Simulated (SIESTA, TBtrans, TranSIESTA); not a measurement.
# Transport through 3 layers of Ca in Pb(111), on the host's in-plane sites (relaxed at zero bias, lead layers held), part 2 of 6

Aim: the current through 3 layers of Ca in Pb(111), on the host's in-plane sites (relaxed at zero bias, lead layers held) as the bias grows, with the potential solved under bias. The current runs along the third cell vector; the first and last atoms are layers of the leads.

SIESTA 5.4.2, TranSIESTA 5.4.2 and TBtrans 5.4.2; LDA, numerical atomic orbitals (DZP), PseudoDojo norm-conserving files converted to PSML; Green functions with half-infinite leads (the session's first sound run).

So far. Step 2 (Relaxation with the leads held): The path lists 20 of the run's 21 geometries; the energy of the last one is missing from the table. From the first geometry to the last the energy changes by -0.0556 eV. Step 3 (Bulk run of the lead): SIESTA lists orbital radii in bohr. The longest on the lead's atoms, 7.55 bohr, is 4.00 Å, so two such orbitals overlap up to 7.99 Å; the nearest atoms of layers two apart are 11.80 Å apart.

**4. The junction at zero bias**

This step: LDA, numerical atomic orbitals (DZP), PseudoDojo norm-conserving files converted to PSML; open system by non-equilibrium Green functions (TranSIESTA 5.4.2).

System of this step: 3 layers of Ca in Pb(111), on the host's in-plane sites as built, then relaxed. The cell holds 15 atoms: 12 Pb and 3 Ca. Its edges and angles: a = 3.557 Å, b = 3.557 Å, c = 46.363 Å, α = 90.0°, β = 90.0°, γ = 60.0°. Regions: left electrode layer, 3 atoms (3 Pb); scattering region, 9 atoms (6 Pb and 3 Ca); right electrode layer, 3 atoms (3 Pb). The structure's axis is c.

Now the junction itself. A periodic cycle gives a start, then the density is found from Green functions with open boundaries, summed on a complex contour that starts below the deepest valence shell.

Contents of DEV.fdf:

```
SystemLabel DEV
NumberOfAtoms 15
NumberOfSpecies 2
%block ChemicalSpeciesLabel
  1 82 Pb
  2 20 Ca
%endblock ChemicalSpeciesLabel
LatticeConstant 1.0 Ang
%block LatticeVectors
  3.556747 0.000000 0.000000
  1.778374 3.080233 0.000000
  0.000000 0.000000 46.363278
%endblock LatticeVectors
AtomicCoordinatesFormat Ang
%block AtomicCoordinatesAndAtomicSpecies
  0.000000 0.000000 1.452036 1
  1.778374 1.026744 4.356108 1
  3.556747 2.053489 7.260180 1
  -0.000000 -0.000000 10.219769 1
  1.778376 1.026732 13.160661 1
  3.556748 2.053488 16.107849 1
  0.000000 0.000000 19.219150 2
  1.778374 1.026744 23.181627 2
  3.556747 2.053488 27.144003 2
  -0.000000 0.000000 30.255187 1
  1.778374 1.026745 33.201647 1
  3.556752 2.053488 36.143750 1
  0.000000 0.000000 39.103098 1
  1.778374 1.026744 42.007170 1
  3.556747 2.053489 44.911242 1
%endblock AtomicCoordinatesAndAtomicSpecies
XC.Functional LDA
XC.Authors PW92
PAO.BasisSize DZP
PAO.EnergyShift 0.01 Ry
PAO.SplitNorm 0.15
Mesh.Cutoff 300 Ry
ElectronicTemperature 300 K
Spin non-polarized
MaxSCFIterations 200
SCF.MustConverge true
SCF.DM.Tolerance 0.002
SCF.H.Tolerance 0.03 eV
TS.SCF.DM.Tolerance 0.0001
TS.SCF.H.Tolerance 2.205e-04 Ry
SCF.Mixer.Method Pulay
SCF.Mixer.Weight 0.05
SCF.Mixer.History 10
WriteMullikenPop 1
%block kgrid.MonkhorstPack
  8 0 0 0.0
  0 8 0 0.0
  0 0 2 0.0
%endblock kgrid.MonkhorstPack
%block TS.Elecs
  Left
  Right
%endblock TS.Elecs
%block TS.Elec.Left
  HS ELEC.TSHS
  DM-init bulk
  chemical-potential Left
  semi-inf-direction -A3
  electrode-position 1
  bulk true
  Eta 0.0001 eV
  Out-of-core true
  tbt.Out-of-core false
%endblock TS.Elec.Left
%block TS.Elec.Right
  HS ELEC.TSHS
  DM-init bulk
  chemical-potential Right
  semi-inf-direction +A3
  electrode-position end -1
  bulk true
  Eta 0.0001 eV
  Out-of-core true
  tbt.Out-of-core false
%endblock TS.Elec.Right
%block TS.ChemPots
  Left
  Right
%endblock TS.ChemPots
%block TS.ChemPot.Left
  mu V/2
  contour.eq
    begin
      C-Left
      T-Left
    end
%endblock TS.ChemPot.Left
%block TS.Contour.C-Left
  part circle
  from -70.0 eV + V/2 to -10 kT + V/2
  points 40
  method g-legendre
%endblock TS.Contour.C-Left
%block TS.Contour.T-Left
  part tail
  from prev to inf
  points 10
  method g-fermi
%endblock TS.Contour.T-Left
%block TS.ChemPot.Right
  mu -V/2
  contour.eq
    begin
      C-Right
      T-Right
    end
%endblock TS.ChemPot.Right
%block TS.Contour.C-Right
  part circle
  from -70.0 eV - V/2 to -10 kT - V/2
  points 40
  method g-legendre
%endblock TS.Contour.C-Right
%block TS.Contour.T-Right
  part tail
  from prev to inf
  points 10
  method g-fermi
%endblock TS.Contour.T-Right
TS.Elecs.Neglect.Principal true
TS.Contours.Eq.Pole 2.5 eV
%block TS.Contours.nEq
  neq
%endblock TS.Contours.nEq
%block TS.Contour.nEq.neq
  part line
  from -|V|/2 - 5 kT to |V|/2 + 5 kT
  delta 0.02 eV
  method mid-rule
%endblock TS.Contour.nEq.neq
Diag.ParallelOverK true
SaveElectrostaticPotential true
DM.UseSaveDM true
SolutionMethod transiesta
TS.Voltage 0 eV
TS.SCF.dQ.Converge false
TS.Contours.nEq.Eta 0.005 eV
```

The run is started by

```console
OMP_NUM_THREADS=1 mpirun -n 4 siesta DEV.fdf > main.scf0.out
```

Log:

```text
[set-up: chosen lines alone; mixer, timer, moment and ruler lines and repeats of a warning are left out throughout]
                           *  WELCOME TO SIESTA  *
reinit: Reading from file DEV.fdf
reinit: System Label: DEV
Semicore shell(s) with 10 electrons included in the valence for Pb
Semicore shell(s) with  8 electrons included in the valence for Ca
# WARNING: This information might be incomplete!
siesta: System type = bulk
initatomlists: Number of atoms, orbitals, and projectors:     15   243   270
redata: Spin configuration                          = none
redata: Mesh Cutoff                                 =   300.0000 Ry
redata: Max. number of SCF Iter                     =      200
Total number of electrons:   198.000000
siesta: k-grid: Number of k-points = 77
Electrode: Left has very few k-points in the semi-infinite direction, at least 20 is recommended.
ts: Voltage                                         =    0.0000 Volts
ts: Electronic temperature                          =  300.000000 K
ts: Solution method                                 =    BTD
ts:           >> Electrodes <<
ts: >> Left
ts:   Semi-infinite direction for electrode         = negative wrt. E3
ts:   Chemical shift                                =    0.000000 eV
ts:   Electronic temperature                        =  300.000000 K
ts:   Bulk H, S in electrode region                 =    T
ts: >> Right
ts:   Semi-infinite direction for electrode         = positive wrt. E3
ts:   Chemical shift                                =    0.000000 eV
ts:   Electronic temperature                        =  300.000000 K
ts:   Bulk H, S in electrode region                 =    T
ts:            >> Residual contour <<
ts:    Number of poles                              =   16
ts:          >> Equilibrium contour <<
 Left principal cell is perfect!
 Right principal cell is perfect!
Attempting to read DM, EDM from TSDE file... Failed...
Attempting to read DM from file... Failed...
transiesta: Initialization run using siesta
InitMesh: MESH = 36 x 36 x 486 = 629856
InitMesh: Mesh cutoff (required, used) =   300.000   303.687 Ry
[...]
iscf     Eharris(eV)        E_KS(eV)     FreeEng(eV)     dDmax    Ef(eV) dHmax(eV)
   scf:    1   -26072.457801   -26077.754092   -26077.772450  1.140603 -3.190934 39.300408
   scf:    2   -25536.661919   -25916.471207   -25916.491308  0.649333 -3.951767225.753483
   scf:    3   -26102.619548   -26081.891808   -26081.905835  0.590868 -3.296961 12.674336
   scf:    4   -26079.880665   -26082.306826   -26082.322413  0.032535 -3.278160 17.799474
   scf:    5   -26083.579167   -26083.441732   -26083.457033  0.042324 -3.417777  2.678162
   scf:    6   -26083.552356   -26083.666261   -26083.681843  0.030319 -3.459602  9.295156
   scf:    7   -26083.477743   -26083.651863   -26083.667090  0.030083 -3.512136 14.042971
   scf:    8   -26079.212565   -26083.261556   -26083.273761  0.099599 -3.957386 20.949644
   scf:    9   -26085.076866   -26084.752620   -26084.767342  0.029447 -3.939351  3.080700
   scf:   10   -26084.357878   -26084.678917   -26084.694227  0.011059 -3.923248  6.082528
   scf:   11   -26084.502675   -26084.598997   -26084.614452  0.005469 -3.922761  8.077860
   scf:   12   -26084.649939   -26084.624935   -26084.640385  0.000502 -3.924103  7.530879
[... 114 further cycles ...]
ts-scf:  108   -29363.584075   -29363.592547   -29363.592547  0.001482 -3.949478  0.033652
ts-q:         D        E1        C1        E2        C2         dQ
ts-q:   113.448    41.451     0.548    41.451     0.548 -0.527E-02
ts-scf:  109   -29363.592495   -29363.592600   -29363.592600  0.000127 -3.949478  0.035171
ts-q:   113.448    41.451     0.548    41.451     0.548 -0.466E-02
ts-scf:  110   -29363.627193   -29363.609724   -29363.609724  0.000525 -3.949478  0.011665
ts-q:   113.448    41.451     0.548    41.451     0.548 -0.470E-02
ts-scf:  111   -29363.618312   -29363.614032   -29363.614032  0.000514 -3.949478  0.011068
ts-q:   113.448    41.451     0.548    41.451     0.549 -0.415E-02
ts-scf:  112   -29363.620997   -29363.617355   -29363.617355  0.000448 -3.949478  0.013687
ts-q:   113.448    41.451     0.548    41.451     0.549 -0.422E-02
ts-scf:  113   -29363.617094   -29363.617247   -29363.617247  0.000376 -3.949478  0.011948
ts-q:   113.448    41.451     0.548    41.451     0.549 -0.417E-02
ts-scf:  114   -29363.615779   -29363.616499   -29363.616499  0.000144 -3.949478  0.007682
ts-q:   113.448    41.451     0.548    41.451     0.549 -0.442E-02
ts-scf:  115   -29363.607241   -29363.611943   -29363.611943  0.000281 -3.949478  0.005810
ts-q:   113.448    41.451     0.548    41.451     0.549 -0.458E-02
ts-scf:  116   -29363.608347   -29363.610192   -29363.610192  0.000104 -3.949478  0.003544
ts-q:   113.448    41.451     0.548    41.451     0.549 -0.453E-02
ts-scf:  117   -29363.610191   -29363.610177   -29363.610177  0.000196 -3.949478  0.003125
ts-q:   113.448    41.451     0.548    41.451     0.549 -0.449E-02
ts-scf:  118   -29363.609045   -29363.609602   -29363.609602  0.000203 -3.949478  0.002081
ts-q:   113.448    41.451     0.548    41.451     0.549 -0.453E-02
ts-scf:  119   -29363.608585   -29363.609104   -29363.609104  0.000034 -3.949478  0.001129
SCF Convergence by DM+H criterion
max |DM_out - DM_in|         :     0.0000339221
max |H_out - H_in|      (eV) :     0.0011287726
     Q(TS) - Q(dev)          :    -0.0045294228
SCF cycle converged after 119 iterations
[...]
siesta: E_KS(eV) =           -26085.3687
[...]
Max    0.541934    constrained
[...]
Max    0.420302    constrained
[...]
transiesta: Charge distribution, target =    198.00000
Total charge                  [Q]  :    197.99547
Device                        [D]  :    113.44761
Left                          [E1] :    41.45081
Left                 / device [C1] :     0.54840
Right                         [E2] :    41.45081
Right                / device [C2] :     0.54865
Other                         [O]  :      0.54919
Excess charge                [dQ]  : -4.52942E-03
[...]
siesta: Final energy (eV):
siesta:  Band Struct. =   -3797.240721
siesta:       Kinetic =   12228.081374
siesta:       Hartree =   15881.015078
siesta:         Edftu =       0.000000
siesta:       Eso     =       0.000000
siesta:    Ext. field =       0.000000
siesta:         Exch. =   -6404.167456
siesta:         Corr. =    -614.308505
siesta:     Bulk bias =       0.000000
siesta:   Exch.-corr. =   -7018.475961
siesta:  Ion-electron =  -43537.732106
siesta:       Ion-ion =   -3638.257059
siesta:       Ekinion =       0.000000
siesta: D3 dispersion =       0.000000
siesta:         Total =  -26085.368675
ts:         E-dN  =       0.000000
ts:     Band Stru =   -2320.726032
ts:       Kinetic =    6646.963038
ts:      Ion-elec =  -41234.854199
ts:         Total =  -29363.609104
siesta:         Fermi =      -3.949478
siesta: Atomic forces (eV/Ang):
siesta:      1    0.000000    0.000000    0.001600
siesta:      2   -0.000000    0.000001    0.101508
siesta:      3    0.000000   -0.000001   -0.541934
siesta:      4    0.000001   -0.000003    0.420302
siesta:      5   -0.000002    0.000025    0.020034
siesta:      6   -0.000000   -0.000002   -0.010256
siesta:      7    0.000000   -0.000000    0.010491
siesta:      8   -0.000000   -0.000000   -0.000041
siesta:      9    0.000000    0.000000   -0.010718
siesta:     10    0.000000   -0.000000    0.010402
siesta:     11    0.000001   -0.000001   -0.017856
siesta:     12    0.000006   -0.000002   -0.419509
siesta:     13   -0.000007    0.000002    0.539381
siesta:     14    0.000000    0.000000   -0.101307
siesta:     15    0.000000   -0.000000   -0.001774
siesta: ----------------------------------------
siesta:    Tot   -0.000002    0.000019    0.000322
[...]
WARNING: BASIS_ENTHALPY and BASIS_HARRIS_ENTHALPY files are deprecated. They will be removed in future releases.
[...]
Mulliken Atomic Populations:
Atom #   charge [q] valence [e]  Species
     1     0.000000   14.000000  Pb
     2    -0.000865   14.000865  Pb
     3     0.001261   13.998739  Pb
     4    -0.004447   14.004447  Pb
     5    -0.024927   14.024927  Pb
     6    -0.038475   14.038475  Pb
     7     0.078045    9.921955  Ca
     8    -0.016676   10.016676  Ca
     9     0.078107    9.921893  Ca
    10    -0.038521   14.038521  Pb
    11    -0.024993   14.024993  Pb
    12    -0.004250   14.004250  Pb
    13     0.001134   13.998866  Pb
    14    -0.000863   14.000863  Pb
    15    -0.000000   14.000000  Pb
--------------------
 Total     0.004529
[...]
Job completed
Job completed
```

The job ended after 5.3 min (4 MPI ranks of Arm Neoverse V1, shared host; peak memory 1.1 GiB).

This step gave:

* orbitals: 243
* excess charge of the open region: -0.00453 e

The open region is not held to a fixed charge; it ends 0.0045 electron under neutrality, which is small.

**5. T(E) at 0 V**

This step: LDA, numerical atomic orbitals (DZP), PseudoDojo norm-conserving files converted to PSML; open system by non-equilibrium Green functions (TBtrans 5.4.2).

With the Hamiltonian fixed, the transmission follows on an energy grid along the real axis; no further self-consistency is needed.

Contents of TBT.fdf:

```
TS.Voltage 0 eV
%block TBT.k
  14 0 0 0.0
  0 14 0 0.0
  0 0 1 0.0
%endblock TBT.k
%block TBT.Contour.line
  from -1.02 eV to 1.02 eV
  delta 0.04 eV
  method mid-rule
%endblock TBT.Contour.line
TBT.T.Bulk true
TBT.DOS.Gf true
TBT.T.Eig 0
TBT.Elecs.Eta 0.0001 eV
%include DEV.fdf
```

The run is started by

```console
OMP_NUM_THREADS=1 mpirun -n 4 tbtrans TBT.fdf > main.tbt0.out
```

Log:

```text
[set-up: chosen lines alone; mixer, timer, moment and ruler lines and repeats of a warning are left out throughout]
                           *  WELCOME TO TBtrans  *
reinit: Reading from file TBT.fdf
reinit: System Label: DEV
tbt: Number of transport k-points = 100
tbt: Electronic temperature (reference)             =  300.0000 K
tbt: No applied bias
tbt:           >> Electrodes <<
tbt: >> Left
tbt:   Chemical shift                               =    0.000000 eV
tbt:   Electronic temperature                       =  300.000000 K
tbt:   Electrode self-energy imaginary Eta          =  0.1000E-03 eV
tbt: >> Right
tbt:   Chemical shift                               =    0.000000 eV
tbt:   Electronic temperature                       =  300.000000 K
tbt:   Electrode self-energy imaginary Eta          =  0.1000E-03 eV
ts:              >> TBtrans contour <<
 Left principal cell is perfect!
 Right principal cell is perfect!
Region (9): [A]-device
  [ 4 -- 12 ]
  [ 1 -- 3 ]
  [ 4 -- 5 ]
  [ 13 -- 15 ]
  [ 11 -- 12 ]
Region (5): [TRI] device region
tbt: [memory] sum of electrode and sparse: 4.694 MB
tbt: Estimated file size of DEV.TBT.nc: 4.793 MB
[...]
Currents (ensure entire Fermi function window):
Left -> Right, V [V] / I [A]:  0.00000     V /  0.00000     A
Left -> Right, V [V] / P [W]:  0.00000     V /  0.00000     W
```

Run time: 27 s. Hardware: 4 MPI ranks; peak memory 0.17 GiB.

Numbers from this step:

* transmission at the Fermi level: 0.7165
* open channels of the lead: 1.229
* conductance: 0.7051 G₀
* conductance per area: 4.99e14 S/m²

One spin. Transmission against energy, zero at the Fermi level:

```csv
energy (eV),transmission
-1.000,0.584
-0.920,0.585
-0.800,0.585
-0.720,0.586
-0.600,0.602
-0.520,0.648
-0.440,0.679
-0.320,0.652
-0.240,0.665
-0.160,0.681
-0.040,0.695
0.000,0.717
0.040,0.711
0.120,0.708
0.160,0.672
0.240,0.687
0.320,0.786
0.440,0.788
0.520,0.810
0.560,0.865
0.600,0.820
0.720,0.760
0.800,0.781
0.920,0.845
1.000,0.845
```

At the mean Fermi level; k in fractions of b1, b2. Transmission by k, the first 40 of 100 rows:

```csv
k1,k2,weight,t
-0.4286,1.17e-17,0.0102,0.7632
-0.3571,2.10e-17,0.0102,0.9718
-0.2857,2.23e-17,0.0102,0.7579
-0.2143,5.85e-18,0.0102,0.7996
-0.1429,1.11e-17,0.0102,0.908
-0.07143,5.57e-18,0.0102,0.9637
0,0,0.005102,0.9729
0.5,-1.85e-17,0.005102,5.87e-10
-0.4286,0.07143,0.0102,0.1386
-0.3571,0.07143,0.0102,0.9742
-0.2857,0.07143,0.0102,0.8734
-0.2143,0.07143,0.0102,0.5534
-0.1429,0.07143,0.0102,0.8426
-0.07143,0.07143,0.0102,0.9302
0,0.07143,0.0102,0.9637
0.07143,0.07143,0.0102,0.9637
0.1429,0.07143,0.0102,0.9302
0.2143,0.07143,0.0102,0.8426
0.2857,0.07143,0.0102,0.5534
0.3571,0.07143,0.0102,0.8734
0.4286,0.07143,0.0102,0.9742
0.5,0.07143,0.0102,0.1386
-0.4286,0.1429,0.0102,2.63e-8
-0.3571,0.1429,0.0102,0.6689
-0.2857,0.1429,0.0102,0.9888
-0.2143,0.1429,0.0102,0.7396
-0.1429,0.1429,0.0102,0.7843
-0.07143,0.1429,0.0102,0.8426
0,0.1429,0.0102,0.908
0.07143,0.1429,0.0102,0.9302
0.1429,0.1429,0.0102,0.908
0.2143,0.1429,0.0102,0.8426
0.2857,0.1429,0.0102,0.7843
0.3571,0.1429,0.0102,0.7396
0.4286,0.1429,0.0102,0.9888
0.5,0.1429,0.0102,0.6689
-0.4286,0.2143,0.0102,0.8303
-0.3571,0.2143,0.0102,0.8303
-0.2857,0.2143,0.0102,0.7141
-0.2143,0.2143,0.0102,0.9021
```

Mulliken DOS an atom, one spin over height of the atomic layer and energy from the Fermi level.

Ten even steps from '0' (0.141 states/eV) to '9' (0.590 states/eV), each cell a mean:
```
344131443
444131444
444121444
333232333
334484433
434353434
334222433
223454322
223121322
223494322
223212322
213202312
213101312
213101312
213000312
223131322
222131222
222111222
212000212
112000211
112000211
112000211
```
Columns: height of the atomic layer (Å) from 10.2 to 36.1 (not evenly spaced); rows upwards: energy from the Fermi level (eV) from -1 to 1.

One spin. The open channels of the lead by energy, zero at the Fermi level:

```csv
energy (eV),open channels of the lead
-1.000,1.05
-0.960,1.05
-0.880,1.05
-0.840,1.05
-0.800,1.05
-0.720,1.14
-0.680,1.20
-0.640,1.20
-0.560,1.29
-0.520,1.29
-0.440,1.26
-0.400,1.26
-0.360,1.26
-0.280,1.11
-0.240,1.17
-0.200,1.17
-0.120,1.17
-0.080,1.23
-0.040,1.23
0.000,1.23
0.040,1.29
0.080,1.26
0.120,1.26
0.200,1.26
0.240,1.26
0.280,1.26
0.360,1.29
0.400,1.35
0.440,1.38
0.520,1.44
0.560,1.44
0.640,1.32
0.680,1.32
0.720,1.32
0.800,1.35
0.840,1.41
0.880,1.47
0.960,1.54
1.000,1.54
```

One spin; device region. Density of states, device against energy, zero at the Fermi level; read off at these points:

```csv
energy (eV),"density of states, device (states/eV)"
-1.000,1.80
-0.920,1.77
-0.800,1.75
-0.720,1.93
-0.600,2.04
-0.520,2.17
-0.440,2.45
-0.320,1.98
-0.240,2.05
-0.160,2.01
-0.040,2.16
0.000,2.41
0.040,2.45
0.120,3.29
0.160,2.52
0.240,2.14
0.320,3.26
0.440,2.59
0.520,2.86
0.560,3.64
0.600,2.83
0.720,2.58
0.800,2.73
0.920,2.75
1.000,2.64
```

The conductance is 0.705 G0. By hand: With G0 = 2e²/h = 77.48 µS, G = 0.705 × 77.48 µS = 54.6 µS, a resistance of 18.3 kΩ a cell. Per area that is a resistance of 0.00201 Ω µm², or 0.869 fΩ m² once the contact resistance of the lead's 1.245 channels (thermal mean) is taken off.

(Continued in part 3 of 6.)

[Logs are printed without paths, hosts, clocks, repeated set-up lines and the standing remarks that a program may print on its own settings, such as how far it seeks lower states.]

[Hosts, paths, dates, database ids (printed as entryN), source tags and the programs' standing remarks are cut or masked in the printed files.]

[The hand estimate by Mott's formula is printed only where it lies within 25 % of the full integral.]
